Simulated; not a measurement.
# Simulated STM of Pd(110)-(2x1)-P, hollow site, part 2 of 3

What would an STM show on Pd(110)-(2x1)-P, hollow site at several biases?

Plane-wave DFT, PBE-D3(BJ), built-in PAW (the session's first sound run).

So far, work function, upper face (eV): step 2 (relaxing the slab) 5.01.

## 3. Images and spectra

This step: plane-wave DFT, PBE-D3(BJ), built-in PAW; Tersoff-Hamann images.

In the Tersoff-Hamann model the current follows the density of the states between the Fermi level and the bias, at the tip's place. That density is a faint tail, so the mesh is dense, empty bands are added and converged tightly, and narrow windows give the spectrum.

Contents of input.yaml:

```yaml
crystal:
  lattice:
    - [3.89, 0.0, 0.0]
    - [0.0, 5.5012907576, 0.0]
    - [0.0, 0.0, 23.2881366765]
  atoms:
    - { symbol: Pd, position: [0.0, 0.0, 0.364992705] }
    - { symbol: Pd, position: [0.0, 0.5, 0.364992705] }
    - { symbol: Pd, position: [0.5, 0.25, 0.424049499] }
    - { symbol: Pd, position: [0.5, 0.75, 0.424049499] }
    - { symbol: Pd, position: [0.0, -0.0043643429, 0.4844950283] }
    - { symbol: Pd, position: [0.0, 0.5043643429, 0.4844950283] }
    - { symbol: Pd, position: [0.5, 0.25, 0.539228206] }
    - { symbol: Pd, position: [0.5, 0.75, 0.5504368856] }
    - { symbol: Pd, position: [0.0, 0.0042920377, 0.6117303005] }
    - { symbol: Pd, position: [0.0, 0.4957079623, 0.6117303005] }
    - { symbol: P, position: [0.5, 0.25, 0.6338184268] }
kpoints:
  mp_grid: { grid: [16, 12, 1] }
hamiltonian:
  xc: pbe
  dispersion: d3bj
scf:
  occupations: { method: fermi_dirac, width: 0.05 }
  convergence: { dr2_threshold: 1.0e-09 }
  n_extra_bands: 23
efield:
  axis: 3
  dipole_correction: true
  ramp_position: 0.97
  ramp_width: 0.06
output:
  band_densities:
    - { e_range: [-0.2, 0] }
    - { e_range: [-0.7, 0] }
    - { e_range: [-1.5, 0] }
    - { e_range: [0, 0.2] }
    - { e_range: [0, 0.7] }
    - { e_range: [0, 1.5] }
    - { e_range: [-2.0, -1.8] }
    - { e_range: [-1.8, -1.6] }
    - { e_range: [-1.6, -1.4] }
    - { e_range: [-1.4, -1.2] }
    - { e_range: [-1.2, -1.0] }
    - { e_range: [-1.0, -0.8] }
    - { e_range: [-0.8, -0.6] }
    - { e_range: [-0.6, -0.4] }
    - { e_range: [-0.4, -0.2] }
    - { e_range: [0.2, 0.4] }
    - { e_range: [0.4, 0.6] }
    - { e_range: [0.6, 0.8] }
    - { e_range: [0.8, 1.0] }
    - { e_range: [1.0, 1.2] }
    - { e_range: [1.2, 1.4] }
    - { e_range: [1.4, 1.6] }
    - { e_range: [1.6, 1.8] }
    - { e_range: [1.8, 2.0] }
  band_residual_tolerance: 0.0001
  dos: { projected: true, e_range: [-5, 4] }
  write_potential: true
  write_density: true
  volumetric_format: npy
```

Command:

```
$ dft run input.yaml --threads 4 --pin off --max-ram 6144MiB --backend cpu --events-out ev --progress --plain --runs-dir out
```

Numbers of over 12 decimals in the logs are rounded to 6 here.

The log of the run:

```text
[...]
Crystal: 11 atoms, lattice volume = 498.367 Å³
Basis set: ecut = 420 eV, 9791 PW (Γ)
Bands: 116, of which v1, the nominal top of the filled ones, is band 93 counted from 1 (92 counted from 0)
Symmetry: 4 space group operations
[...]
k-points: 63 of 192
[...]
SCF iter   1: F=—  HF=-70487.305671 eV  |F-HF|=—  |Δ(HF+E_count)|=         —  Δρ=6.49e-3  dr2=1.03e0  ethr=1.77e-3  p=0.003 e·Å  D=1.06e-3 V/Å  ΔV_dip=-0.02 eV  dr2_dipole=2.75e-1  V_vac-E_F(+/−)=4.74/4.76 eV  ⟨swp⟩=8.7  Hψ=34927  notcnv=0  defer=442
[...]
SCF iter  14: F=-70487.272733 eV  HF=-70487.272733 eV  |F-HF|=5.68e-10  |Δ(HF+E_count)|=   3.00e-9  Δρ=2.29e-7  dr2=4.62e-10  ethr=1.00e-12  p=-0.034 e·Å  D=-1.22e-2 V/Å  ΔV_dip=0.28 eV  dr2_dipole=4.39e-12  V_vac-E_F(+/−)=5.02/4.73 eV  ⟨swp⟩=20.3  Hψ=35029  notcnv=0
SCF 1 converged in 14 iterations: F = -70487.272733 eV  dr2 = 4.62e-10
[...]
SCF converged after 14 iterations
Free energy (F): -70487.272733 eV
[...]
Internal energy: -70487.132994 eV  (E = F + TS)
E sigma→0 (E₀):  -70487.202864 eV
Entropy (-TS):   -0.139739 eV (-12.704 meV/atom)
Fermi energy:    2.893082 eV
Dipole field:    D = -0.012215 V/Å  (p = -0.033643 e·Å, saw-weighted, corrected)
Work function:   Φ+ = 5.0151 eV   Φ− = 4.7307 eV
[...]
--- Band table (eV; the first three rows and the last of 63) ---
  k-point 0: bands = [... 89 lower, 2.8932, 2.9397, 2.9514, 3.0839, 3.4598, 3.8380, 4.0971, 4.6897, ... 19 higher]
  k-point 1: bands = [... 89 lower, 2.8328, 2.9201, 2.9665, 3.0227, 3.4502, 3.6163, 4.3363, 4.7050, ... 19 higher]
  k-point 2: bands = [... 89 lower, 2.7554, 2.8482, 2.9236, 2.9928, 3.2202, 3.5446, 3.9483, 4.4550, ... 19 higher]
  k-point 62: bands = [... 89 lower, 2.3635, 2.4096, 2.5251, 2.5556, 3.4081, 3.6431, 4.1380, 4.4528, ... 19 higher]
--- Band densities, each state counted as filled ---
  window                                       electrons  max residual (eV)  cut levels
  e_range: [-0.2, 0]                            4.291667             4.3e-6           0
  e_range: [-0.7, 0]                           15.593750             4.3e-6           0
  e_range: [-1.5, 0]                           33.312500             4.3e-6           0
  e_range: [0, 0.2]                             2.427083             3.3e-5           0
  e_range: [0, 0.7]                             4.875000             5.0e-5           0
  e_range: [0, 1.5]                             8.281250             5.0e-5           0
  e_range: [-2, -1.8]                           3.937500             2.4e-6           0
  e_range: [-1.8, -1.6]                         4.052083             2.3e-6           0
  e_range: [-1.6, -1.4]                         4.604167             2.4e-6           0
  e_range: [-1.4, -1.2]                         4.291667             2.7e-6           0
  e_range: [-1.2, -1]                           5.104167             2.6e-6           0
  e_range: [-1, -0.8]                           3.885417             2.7e-6           0
  e_range: [-0.8, -0.6]                         4.427083             2.6e-6           0
  e_range: [-0.6, -0.4]                         4.906250             2.7e-6           0
  e_range: [-0.4, -0.2]                         4.135417             2.6e-6           0
  e_range: [0.2, 0.4]                           0.916667             4.3e-5           0
  e_range: [0.4, 0.6]                           0.989583             5.0e-5           0
  e_range: [0.6, 0.8]                           1.072917             3.4e-5           0
  e_range: [0.8, 1]                             0.833333             3.1e-5           0
  e_range: [1, 1.2]                             1.020833             2.6e-5           0
  e_range: [1.2, 1.4]                           0.750000             4.3e-5           0
  e_range: [1.4, 1.6]                           0.656250             2.0e-5           0
  e_range: [1.6, 1.8]                           0.656250             2.5e-5           0
  e_range: [1.8, 2]                             0.770833             2.6e-5           0
```

Elapsed: 2.2 min, on 4 threads of Intel Xeon Platinum 8488C (Sapphire Rapids), shared host; peak memory 3.9 GiB; 8.6 min of CPU time.

Reading the cycles: dr2 is the Hartree energy of the density residual (eV), the measure of convergence; HF is the Harris–Foulkes estimate of the energy, which meets the free energy F at convergence.

This step gave:

```yaml
energy_at_zero_smearing: -70487.2029 eV
work_function_upper_face: 5.015 eV
work_function_lower_face: 4.731 eV
dipole_along_the_normal: -0.03364 e·Å
decay_constant_at_minus_0p2_v: 1.259 Å⁻¹
decay_constant_at_minus_0p7_v: 1.299 Å⁻¹
decay_constant_at_minus_1p5_v: 1.318 Å⁻¹
decay_constant_at_plus_0p2_v: 1.258 Å⁻¹
decay_constant_at_plus_0p7_v: 1.240 Å⁻¹
decay_constant_at_plus_1p5_v: 1.142 Å⁻¹
step_between_the_vacuum_levels: 0.2845 eV
```

Tip height over the top atom over a1 and a2. Constant current at the density 3.685e-06 e/Å^3, sample bias +0.2 V.

Values in Å, 12 rows by 16 columns, each cell a mean:
```
3.53 3.53 3.52 3.50 3.48 3.47 3.45 3.44 3.44 3.44 3.46 3.47 3.49 3.51 3.52 3.53
3.53 3.52 3.51 3.49 3.46 3.44 3.42 3.40 3.40 3.41 3.42 3.45 3.47 3.50 3.52 3.53
3.52 3.52 3.50 3.48 3.45 3.42 3.40 3.38 3.37 3.38 3.41 3.43 3.46 3.49 3.51 3.52
3.53 3.52 3.51 3.48 3.46 3.43 3.40 3.39 3.39 3.39 3.41 3.44 3.47 3.49 3.51 3.52
3.53 3.53 3.52 3.50 3.48 3.45 3.44 3.42 3.42 3.43 3.44 3.46 3.48 3.51 3.52 3.53
3.53 3.53 3.52 3.51 3.50 3.49 3.47 3.47 3.47 3.47 3.48 3.49 3.50 3.52 3.52 3.53
3.52 3.52 3.52 3.52 3.52 3.51 3.51 3.51 3.51 3.51 3.51 3.51 3.52 3.52 3.52 3.52
3.50 3.50 3.51 3.52 3.52 3.53 3.54 3.54 3.54 3.54 3.54 3.53 3.52 3.51 3.51 3.50
3.49 3.49 3.50 3.51 3.53 3.54 3.55 3.56 3.56 3.55 3.55 3.53 3.52 3.51 3.50 3.49
3.50 3.50 3.50 3.51 3.53 3.54 3.54 3.55 3.55 3.55 3.54 3.53 3.52 3.51 3.50 3.50
3.51 3.51 3.51 3.52 3.52 3.52 3.52 3.53 3.53 3.53 3.52 3.52 3.52 3.52 3.51 3.51
3.53 3.53 3.52 3.51 3.51 3.50 3.49 3.49 3.49 3.49 3.50 3.50 3.51 3.52 3.52 3.53
```
Columns: a1 from 0 to 0.963; rows upwards: a2 from 0 to 0.95.

Tip height over the top atom over a1 and a2. Constant current at the density 7.336e-05 e/Å^3, sample bias +1.5 V.

Values in Å, 12 rows by 16 columns, each cell a mean:
```
3.40 3.40 3.41 3.42 3.42 3.43 3.44 3.45 3.45 3.44 3.44 3.43 3.42 3.41 3.41 3.40
3.38 3.38 3.37 3.36 3.36 3.35 3.34 3.34 3.34 3.34 3.35 3.35 3.36 3.37 3.37 3.38
3.36 3.36 3.35 3.33 3.32 3.30 3.29 3.28 3.28 3.28 3.29 3.31 3.32 3.34 3.35 3.36
3.37 3.37 3.36 3.35 3.34 3.32 3.31 3.31 3.31 3.31 3.32 3.33 3.34 3.35 3.36 3.37
3.39 3.39 3.39 3.39 3.40 3.40 3.40 3.40 3.40 3.40 3.40 3.40 3.40 3.39 3.39 3.39
3.42 3.42 3.43 3.45 3.47 3.49 3.51 3.52 3.52 3.52 3.50 3.49 3.47 3.44 3.43 3.42
3.43 3.45 3.48 3.52 3.55 3.59 3.62 3.63 3.64 3.63 3.61 3.58 3.54 3.50 3.46 3.44
3.44 3.46 3.50 3.55 3.61 3.65 3.68 3.70 3.71 3.70 3.67 3.63 3.59 3.53 3.48 3.45
3.44 3.46 3.51 3.57 3.63 3.68 3.71 3.73 3.74 3.73 3.70 3.66 3.61 3.54 3.49 3.45
3.44 3.46 3.51 3.56 3.62 3.66 3.70 3.72 3.72 3.71 3.69 3.65 3.60 3.54 3.49 3.45
3.44 3.45 3.49 3.53 3.58 3.61 3.65 3.66 3.67 3.66 3.63 3.60 3.56 3.51 3.47 3.44
3.43 3.43 3.45 3.48 3.51 3.54 3.56 3.57 3.58 3.57 3.55 3.53 3.50 3.47 3.45 3.43
```
Columns: a1 from 0 to 0.963; rows upwards: a2 from 0 to 0.95.

Tip height over the top atom over a1 and a2. Constant current at the density 3.927e-06 e/Å^3, sample bias -0.2 V.

Ten even steps from '_' (3.33 Å) to '@' (3.63 Å):
```
++++++++++++++++++++++++++++++++++++++++++++++++++++++
****++++++++++============----============++++++++++**
******++++++======--------::::--------======++++++****
******++++++====----::::::::::::::::----====++++++****
****++++++++====----::::::::::::::::----====++++++++**
******++++++====----::::::::::::::::----====++++++****
******++++++======--------::::--------======++++++****
****++++++++++============----============++++++++++**
++++++++++++++++++++++++++++++++++++++++++++++++++++++
++++++++++++++++++********************++++++++++++++++
==========++++++****################****++++++========
::------====++****####%%%%%%%%%%%%####****++====------
....::::--==++**####%%%%@@@@@@@@%%%%####**++==--::::..
____....::==++**##%%%%@@@@@@@@@@@@%%%%##**++==::....__
______..::--++**##%%%%@@@@@@@@@@@@%%%%##**++--::..____
____....::==++**##%%%%@@@@@@@@@@@@%%%%##**++==::....__
....::::--==++**####%%%%@@@@@@@@%%%%####**++==--::::..
::------====++****####%%%%%%%%%%%%####****++====------
==========++++++****################****++++++========
++++++++++++++++++********************++++++++++++++++
```
Columns: a1 from 0 to 0.963; rows upwards: a2 from 0 to 0.95.

Tip height over the top atom over a1 and a2. Constant current at the density 1.403e-05 e/Å^3, sample bias -0.7 V.

Values in Å, 12 rows by 16 columns, each cell a mean:
```
3.50 3.49 3.48 3.46 3.44 3.41 3.39 3.38 3.37 3.38 3.40 3.42 3.45 3.47 3.49 3.50
3.47 3.46 3.44 3.41 3.38 3.34 3.30 3.28 3.28 3.29 3.32 3.35 3.39 3.43 3.45 3.46
3.45 3.44 3.42 3.38 3.34 3.30 3.26 3.23 3.22 3.24 3.27 3.32 3.36 3.40 3.43 3.44
3.46 3.45 3.43 3.40 3.36 3.32 3.28 3.25 3.25 3.26 3.30 3.33 3.37 3.41 3.44 3.45
3.49 3.48 3.47 3.44 3.41 3.38 3.36 3.34 3.33 3.34 3.37 3.40 3.42 3.45 3.47 3.48
3.52 3.51 3.51 3.49 3.48 3.46 3.45 3.44 3.44 3.45 3.46 3.47 3.48 3.50 3.51 3.52
3.54 3.54 3.54 3.54 3.54 3.55 3.55 3.55 3.55 3.55 3.55 3.55 3.54 3.54 3.54 3.54
3.54 3.54 3.55 3.57 3.58 3.60 3.61 3.62 3.62 3.62 3.61 3.59 3.58 3.56 3.55 3.54
3.54 3.55 3.56 3.58 3.60 3.62 3.64 3.65 3.65 3.65 3.63 3.61 3.59 3.57 3.55 3.54
3.54 3.55 3.56 3.57 3.59 3.61 3.63 3.64 3.64 3.63 3.62 3.60 3.59 3.57 3.55 3.54
3.54 3.54 3.55 3.55 3.56 3.57 3.58 3.58 3.58 3.58 3.57 3.57 3.56 3.55 3.54 3.54
3.53 3.53 3.52 3.52 3.51 3.50 3.50 3.50 3.50 3.50 3.50 3.51 3.51 3.52 3.52 3.53
```
Columns: a1 from 0 to 0.963; rows upwards: a2 from 0 to 0.95.

Density over a1 and a2. Constant height 3.5 Å over the top atom, sample bias +0.2 V.

Ten even steps from '_' (2.76 × 1e-6 e/Å³) to '@' (4.34 × 1e-6 e/Å³):
```
########****++++====----------------====++++****######
########**++++==----::::........::::----==++++**######
######****++==----::....________....::----==++****####
####****++++==--::....____________....::--==++++****##
####****++++==--::....____________....::--==++++****##
####****++++==--::....____________....::--==++++****##
######****++==----::....________....::----==++****####
########**++++==----::::........::::----==++++**######
########****++++====----------------====++++****######
##########******++++++============++++++******########
##########************************************########
**************############################************
++++**********####%%%%%%%%%%%%%%%%%%%%####**********++
++++++++******####%%%%@@@@@@@@@@@@%%%%####******++++++
++++++++++****##%%%%@@@@@@@@@@@@@@@@%%%%##****++++++++
++++++++******####%%%%@@@@@@@@@@@@%%%%####******++++++
++++**********####%%%%%%%%%%%%%%%%%%%%####**********++
**************############################************
##########************************************########
##########******++++++============++++++******########
```
Columns: a1 from 0 to 0.963; rows upwards: a2 from 0 to 0.95.

Local density of states 4 A over the top atom against energy, zero at the Fermi level; values in e/(Å³ eV):

| energy (eV) | mean over the cell | over P (atom 11) | over Pd (atom 9) |
| --- | --- | --- | --- |
| -1.90 | 3.0e-6 | 4.0e-6 | 2.9e-6 |
| -1.70 | 2.6e-6 | 4.1e-6 | 2.4e-6 |
| -1.50 | 3.4e-6 | 4.7e-6 | 3.3e-6 |
| -1.30 | 6.1e-6 | 7.2e-6 | 6.0e-6 |
| -1.10 | 5.4e-6 | 6.6e-6 | 5.7e-6 |
| -0.90 | 6.6e-6 | 9.6e-6 | 6.9e-6 |
| -0.70 | 5.6e-6 | 7.0e-6 | 6.3e-6 |
| -0.50 | 6.5e-6 | 9.7e-6 | 7.3e-6 |
| -0.30 | 4.1e-6 | 6.0e-6 | 4.4e-6 |
| -0.10 | 5.6e-6 | 7.0e-6 | 5.4e-6 |
| 0.10 | 5.2e-6 | 5.5e-6 | 5.7e-6 |
| 0.30 | 1.0e-5 | 8.1e-6 | 1.1e-5 |
| 0.50 | 9.2e-6 | 1.1e-5 | 9.0e-6 |
| 0.70 | 2.1e-5 | 3.8e-5 | 1.7e-5 |
| 0.90 | 1.9e-5 | 4.1e-5 | 1.4e-5 |
| 1.10 | 2.1e-5 | 4.4e-5 | 1.5e-5 |
| 1.30 | 1.8e-5 | 2.5e-5 | 1.8e-5 |
| 1.50 | 2.3e-5 | 2.8e-5 | 2.2e-5 |
| 1.70 | 2.3e-5 | 2.9e-5 | 2.4e-5 |
| 1.90 | 2.6e-5 | 2.9e-5 | 2.9e-5 |

States from 0 to 0.7 eV. Table of planar mean of the window's density by height over the top atom:

| height over the top atom (Å) | planar mean of the window's density (e/Å³) |
| --- | --- |
| 1.50 | 0.00272 |
| 1.75 | 0.00151 |
| 2.00 | 8.3e-4 |
| 2.25 | 4.5e-4 |
| 2.50 | 2.5e-4 |
| 2.75 | 1.3e-4 |
| 3.00 | 7.3e-5 |
| 3.25 | 3.9e-5 |
| 3.50 | 2.1e-5 |
| 3.75 | 1.1e-5 |
| 4.00 | 6.1e-6 |
| 4.25 | 3.3e-6 |
| 4.50 | 1.8e-6 |
| 4.75 | 9.5e-7 |
| 5.00 | 5.1e-7 |
| 5.25 | 2.8e-7 |
| 5.50 | 1.5e-7 |
| 5.75 | 8.1e-8 |
| 6.00 | 4.4e-8 |
| 6.25 | 2.4e-8 |
| 6.50 | 1.3e-8 |
| 6.75 | 7.2e-9 |
| 7.00 | 4.0e-9 |

Projected DOS per atom over height of the atomic layer and energy from the Fermi level. Layers: Pd2 Pd2 Pd2 Pd2 Pd2 P from below.

Values in states/eV, 22 rows by 6 columns, each cell a mean:
```
0.01 0.02 0.02 0.02 0.02 0.08
0.02 0.02 0.02 0.02 0.02 0.10
0.02 0.02 0.03 0.03 0.03 0.13
0.02 0.03 0.03 0.05 0.09 0.32
0.03 0.04 0.04 0.07 0.12 0.43
0.03 0.05 0.05 0.10 0.14 0.54
0.06 0.08 0.08 0.14 0.22 0.76
0.08 0.11 0.15 0.25 0.29 1.04
0.17 0.17 0.23 0.24 0.31 0.87
1.66 1.62 1.36 0.67 0.28 0.51
3.34 2.44 2.33 1.56 0.87 0.55
2.58 1.84 1.78 2.45 1.28 0.54
2.69 2.00 1.91 2.19 2.14 0.55
2.74 1.60 1.62 1.64 2.32 0.42
2.60 1.59 1.79 1.66 2.57 0.42
2.34 1.96 2.19 1.94 2.61 0.35
1.72 2.08 2.07 1.87 2.20 0.41
2.02 2.57 1.57 1.65 2.67 0.51
0.88 1.81 1.53 1.48 1.66 0.50
0.75 1.82 2.19 1.50 1.41 0.49
0.49 1.85 2.17 2.18 0.88 0.69
0.17 0.62 1.11 1.45 0.71 1.20
```
Columns: height of the atomic layer (Å) from 8.5 to 14.8 (not evenly spaced); rows upwards: energy from the Fermi level (eV) from -4.97 to 3.92.

Band density in the cb plane at fractional x = 0.500, with atoms of Pd and P within 0.2 Å of it.

Values in Å⁻³, 8 rows by 16 columns, each cell a mean:
```
0.00 0.00 0.01 0.05 0.01 0.00 0.03 0.01 0.00 0.00 0.00 0.00 0.00 0.00 0.00 0.00
0.00 0.00 0.02 0.25 0.04 0.02 0.13 0.02 0.00 0.00 0.00 0.00 0.00 0.00 0.00 0.00
0.00 0.00 0.02 0.21 0.03 0.01 0.11 0.02 0.00 0.00 0.00 0.00 0.00 0.00 0.00 0.00
0.00 0.00 0.00 0.02 0.00 0.00 0.01 0.00 0.00 0.00 0.00 0.00 0.00 0.00 0.00 0.00
0.00 0.00 0.01 0.06 0.01 0.01 0.01 0.00 0.01 0.00 0.00 0.00 0.00 0.00 0.00 0.00
0.00 0.00 0.01 0.25 0.03 0.01 0.06 0.00 0.01 0.01 0.00 0.00 0.00 0.00 0.00 0.00
0.00 0.00 0.01 0.22 0.03 0.01 0.05 0.00 0.01 0.01 0.00 0.00 0.00 0.00 0.00 0.00
0.00 0.00 0.00 0.02 0.00 0.00 0.01 0.00 0.00 0.00 0.00 0.00 0.00 0.00 0.00 0.00
```
Columns run along c (16.0 Å, from fractional 0.28 to 0.97 of the cell), rows up along b (5.5 Å). Atoms in or near the plane, at fractional coordinates: Pd at (0.42, 0.25), Pd at (0.42, 0.75), Pd at (0.54, 0.25), Pd at (0.55, 0.75), P at (0.63, 0.25).

Band density in the cb plane at fractional x = 0.500, with atoms of Pd and P within 0.2 Å of it.

Ten steps, logarithmic in the rise over the least value, from '0' (0.0 Å⁻³) to '9' (1.1 Å⁻³), each cell a mean:
```
00000011333210012333110000000000000000000000
00000114677530135775321000000000000000000000
00000136899741258997521000000000000000000000
00000136999851269998631000000000000000000000
00000136899741258987521000000000000000000000
00000114677530135775321000000000000000000000
00000011333210012332110000000000000000000000
00000001222100011111011110000000000000000000
00000013455420134431111221100000000000000000
00000014788731257762112232100000000000000000
00000025899741147852221133210000000000000000
00000025899741147862221133210000000000000000
00000014788631257762112232100000000000000000
00000012455420134431111221100000000000000000
00000001222100011111011110000000000000000000
```
Columns run along c (16.0 Å, from fractional 0.28 to 0.97 of the cell), rows up along b (5.5 Å). Atoms in or near the plane, at fractional coordinates: Pd at (0.42, 0.25), Pd at (0.42, 0.75), Pd at (0.54, 0.25), Pd at (0.55, 0.75), P at (0.63, 0.25).

(Continued in part 3 of 3.)

[Logs are printed without paths, hosts, clocks, repeated set-up lines and the standing remarks that a program may print on its own settings, such as how far it seeks lower states.]

[Hosts, paths, dates, database ids (printed as entryN), source tags and the programs' standing remarks are cut or masked in the printed files.]
